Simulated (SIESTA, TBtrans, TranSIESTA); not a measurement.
# Green-function transport: 5 In atoms in a B chain, part 3 of 6

Wanted: T(E) and the current-voltage curve of 5 In atoms in a B chain. The current runs along the third cell vector; the first and last atoms are layers of the leads.

SIESTA 5.4.2, TranSIESTA 5.4.2 and TBtrans 5.4.2; LDA, numerical atomic orbitals (DZP), PseudoDojo norm-conserving files converted to PSML; Green functions with half-infinite leads (the session's first sound run).

So far. Step 2 (The electrode): SIESTA lists orbital radii in bohr. The longest on the lead's atoms, 6.34 bohr, is 3.36 Å, so two such orbitals overlap up to 6.71 Å; the nearest atoms of layers two apart are 9.30 Å apart. The projectors of the pseudopotentials let the Hamiltonian reach a little farther than the overlap. Step 3 (Self-consistent junction, 0 V, case first run): The open region is not held to a fixed charge; it ends 0.100 electron under neutrality, which can shift levels.

### 4. T(E) at 0 V, case first run

This step: LDA, numerical atomic orbitals (DZP), PseudoDojo norm-conserving files converted to PSML; open system by non-equilibrium Green functions (TBtrans 5.4.2).

With the Hamiltonian fixed, the transmission follows on an energy grid along the real axis; no further self-consistency is needed.

The input, TBT.fdf:

```
TS.Voltage 0 eV
%block TBT.k
  1 0 0 0.0
  0 1 0 0.0
  0 0 1 0.0
%endblock TBT.k
%block TBT.Contour.line
  from -2.0125 eV to 2.0125 eV
  delta 0.025 eV
  method mid-rule
%endblock TBT.Contour.line
TBT.T.Bulk true
TBT.DOS.Gf true
TBT.T.Eig 3
TBT.Elecs.Eta 0.0001 eV
TBT.DOS.A true
TBT.Current.Orb true
%include DEV.fdf
```

Command:

```sh
$ OMP_NUM_THREADS=1 mpirun -n 4 tbtrans TBT.fdf > main.tbt0.out
```

Output:

```text
[set-up: chosen lines alone; mixer, timer, moment and ruler lines and repeats of a warning are left out throughout]
                           *  WELCOME TO TBtrans  *
reinit: Reading from file TBT.fdf
reinit: System Label: DEV
tbt: Number of transport k-points = 1
tbt: Electronic temperature (reference)             =  300.0000 K
tbt: No applied bias
tbt:           >> Electrodes <<
tbt: >> Left
tbt:   Chemical shift                               =    0.000000 eV
tbt:   Electronic temperature                       =  300.000000 K
tbt:   Electrode self-energy imaginary Eta          =  0.1000E-03 eV
tbt: >> Right
tbt:   Chemical shift                               =    0.000000 eV
tbt:   Electronic temperature                       =  300.000000 K
tbt:   Electrode self-energy imaginary Eta          =  0.1000E-03 eV
ts:              >> TBtrans contour <<
 Left principal cell is perfect!
 Right principal cell is perfect!
Region (9): [A]-device
  [ 6 -- 14 ]
  [ 1 -- 5 ]
  [ 6 -- 8 ]
  [ 15 -- 19 ]
  [ 12 -- 14 ]
Region (4): [TRI] device region
tbt: [memory] sum of electrode and sparse: 1.230 MB
tbt: Estimated file size of DEV.TBT.nc: 7.039 MB
[...]
Currents (ensure entire Fermi function window):
Left -> Right, V [V] / I [A]:  0.00000     V /  0.00000     A
Left -> Right, V [V] / P [W]:  0.00000     V /  0.00000     W
```

Run time: 2.8 s. Hardware: 4 MPI ranks of Arm Neoverse N1, shared host; peak memory 0.18 GiB.

Numbers from this step:

```yaml
transmission_at_the_fermi_level: 1.718
open_channels_of_the_lead: 1.999
conductance: 1.360 G₀
thermopower: -41.80 μV/K
```

One spin; set to 0 where a lead has no channel. Table of transmission by energy, zero at the Fermi level:

| energy (eV) | transmission |
| --- | --- |
| -2.000 | 0 |
| -1.900 | 0 |
| -1.800 | 0 |
| -1.700 | 0 |
| -1.600 | 0 |
| -1.500 | 0 |
| -1.400 | 0 |
| -1.300 | 0 |
| -1.200 | 0 |
| -1.100 | 0 |
| -1.000 | 0 |
| -0.900 | 2.5e-6 |
| -0.800 | 2.3e-5 |
| -0.700 | 8.7e-5 |
| -0.600 | 2.7e-4 |
| -0.500 | 8.2e-4 |
| -0.400 | 0.00250 |
| -0.300 | 0.00833 |
| -0.200 | 0.0335 |
| -0.100 | 0.198 |
| 0.000 | 1.72 |
| 0.025 | 2.00 |
| 0.100 | 1.11 |
| 0.200 | 0.697 |
| 0.300 | 0.718 |
| 0.400 | 0.967 |
| 0.500 | 1.45 |
| 0.600 | 1.93 |
| 0.650 | 2.00 |
| 0.700 | 1.94 |
| 0.800 | 1.65 |
| 0.900 | 1.43 |
| 1.000 | 1.33 |
| 1.100 | 1.35 |
| 1.200 | 1.46 |
| 1.300 | 1.64 |
| 1.400 | 1.82 |
| 1.500 | 1.95 |
| 1.600 | 2.00 |
| 1.700 | 1.97 |
| 1.800 | 1.92 |
| 1.900 | 1.88 |
| 2.000 | 1.87 |

Mulliken DOS an atom, one spin over height of the atomic layer and energy from the Fermi level.

log10 of the mean of each cell in states/eV. Values, 12 rows by 9 columns:
```
-0.9 -0.8 -0.4 -0.5 -0.4 -0.5 -0.4 -0.8 -0.9
-0.9 -0.8 -0.3 -0.5 -0.3 -0.5 -0.3 -0.8 -0.9
-1.1 -0.7 -0.3 -0.5 -0.4 -0.5 -0.3 -0.7 -1.1
-0.9 -0.6 -0.4 -0.2 -0.6 -0.2 -0.4 -0.6 -0.9
-0.9 -0.6 -0.2 -0.1 -0.5 -0.1 -0.2 -0.6 -0.9
-0.7 -0.5 -0.3  0.0  0.2  0.0 -0.3 -0.5 -0.7
-0.5 -0.3 -0.3 -0.2 -0.1 -0.2 -0.3 -0.3 -0.5
-0.2 -0.2 -0.6 -1.2 -1.6 -1.2 -0.6 -0.2 -0.2
-0.4 -0.6 -1.1 -1.9 -2.5 -1.9 -1.1 -0.6 -0.4
-3.8 -4.2 -4.9 -5.1 -5.1 -5.1 -4.9 -4.2 -3.8
-3.7 -3.6 -3.6 -3.5 -3.5 -3.5 -3.6 -3.6 -3.7
-3.8 -4.3 -4.8 -4.8 -4.8 -4.8 -4.8 -4.3 -3.8
```
Columns: height of the atomic layer (Å) from 8.53 to 27.9 (not evenly spaced); rows upwards: energy from the Fermi level (eV) from -2 to 2.

One spin. The open channels of the lead by energy, zero at the Fermi level:

energy (eV), open channels of the lead and a bar:
```
   -1.000       0.00 
   -0.800       2.00 ##############################
   -0.600       2.00 ##############################
   -0.400       2.00 ##############################
   -0.200       2.00 ##############################
    0.000       2.00 ##############################
    0.200       2.00 ##############################
    0.400       2.00 ##############################
    0.600       2.00 ##############################
    0.800       2.00 ##############################
    1.000       2.00 ##############################
    1.200       2.00 ##############################
    1.400       2.00 ##############################
    1.600       2.00 ##############################
    1.800       2.00 ##############################
    2.000       2.00 ##############################
```

The density of states, device has structure finer than the step of the table below, so its rows give means over 0.1 eV, whole bins alone (the curve runs from -2 to 2 eV). Peaks (eV: height): -1.57: 7.47, 0.00: 12.5.

One spin; device region. Table of density of states, device by energy, zero at the Fermi level; means over each step:

energy (eV), density of states, device (states/eV) and a bar:
```
     -1.7        0.0 
     -1.6        1.9 #####
     -1.5        0.0 
     -1.4        0.0 
     -1.3        0.0 
     -1.2        0.0 
     -1.1        0.0 
     -1.0        0.0 
     -0.9        1.1 ###
     -0.8        2.2 ######
     -0.7        2.7 ########
     -0.6        3.0 ########
     -0.5        3.1 ########
     -0.4        3.1 #########
     -0.3        3.2 #########
     -0.2        3.5 ##########
     -0.1        5.2 ##############
      0.0       10.9 ##############################
      0.1        6.1 #################
      0.2        3.5 ##########
      0.3        3.1 #########
      0.4        3.3 #########
      0.5        4.0 ###########
      0.6        4.4 ############
      0.7        4.1 ###########
      0.8        3.3 #########
      0.9        2.8 ########
      1.0        2.5 #######
      1.1        2.4 #######
      1.2        2.5 #######
      1.3        2.6 #######
      1.4        2.7 ########
      1.5        2.8 ########
      1.6        2.7 ########
      1.7        2.6 #######
      1.8        2.5 #######
      1.9        2.3 ######
```

Table of eigenchannel transmission by energy, zero at the Fermi level:

| energy (eV) | channel 1 | channel 2 | channel 3 |
| --- | --- | --- | --- |
| -2.000 | 2.1e-10 | 7.8e-13 | 8.6e-16 |
| -1.800 | 2.8e-10 | 7.6e-13 | 7.7e-16 |
| -1.600 | 1.3e-8 | 7.5e-13 | 6.5e-16 |
| -1.400 | 1.6e-10 | 7.3e-13 | 5.1e-16 |
| -1.200 | 3.0e-11 | 7.2e-13 | 4.3e-16 |
| -1.000 | 1.3e-11 | 7.0e-13 | 4.9e-14 |
| -0.800 | 1.1e-5 | 1.1e-5 | 1.0e-11 |
| -0.600 | 1.4e-4 | 1.4e-4 | 1.2e-11 |
| -0.400 | 0.00125 | 0.00125 | 3.9e-11 |
| -0.200 | 0.0167 | 0.0167 | 3.5e-10 |
| 0.000 | 0.859 | 0.859 | 8.8e-12 |
| 0.200 | 0.348 | 0.348 | 2.4e-12 |
| 0.400 | 0.483 | 0.483 | 1.2e-12 |
| 0.600 | 0.965 | 0.965 | 8.2e-13 |
| 0.800 | 0.826 | 0.826 | 7.2e-13 |
| 1.000 | 0.667 | 0.667 | 6.9e-13 |
| 1.200 | 0.732 | 0.732 | 7.1e-13 |
| 1.400 | 0.910 | 0.910 | 9.2e-13 |
| 1.600 | 1.000 | 1.000 | 2.1e-12 |
| 1.800 | 0.960 | 0.960 | 3.3e-11 |
| 2.000 | 0.933 | 0.933 | 5.8e-12 |

The conductance is 1.36 G0. That is a thermal mean; T at the Fermi level itself gives 1.72 G0. The largest eigenchannels at the Fermi level pass 0.86 and 0.86. By hand: With G0 = 2e²/h = 77.48 µS, G = 1.36 × 77.48 µS = 105 µS, a resistance of 9.49 kΩ. The shot noise follows from the channels: F = ΣT(1 − T)/ΣT = 0.242 / 1.72 = 0.14.

(Continued in part 4 of 6.)

[Logs are printed without paths, hosts, clocks, repeated set-up lines and the standing remarks that a program may print on its own settings, such as how far it seeks lower states.]

[Hosts, paths, dates, database ids (printed as entryN), source tags and the programs' standing remarks are cut or masked in the printed files.]

[The hand estimate by Mott's formula is printed only where it lies within 25 % of the full integral.]
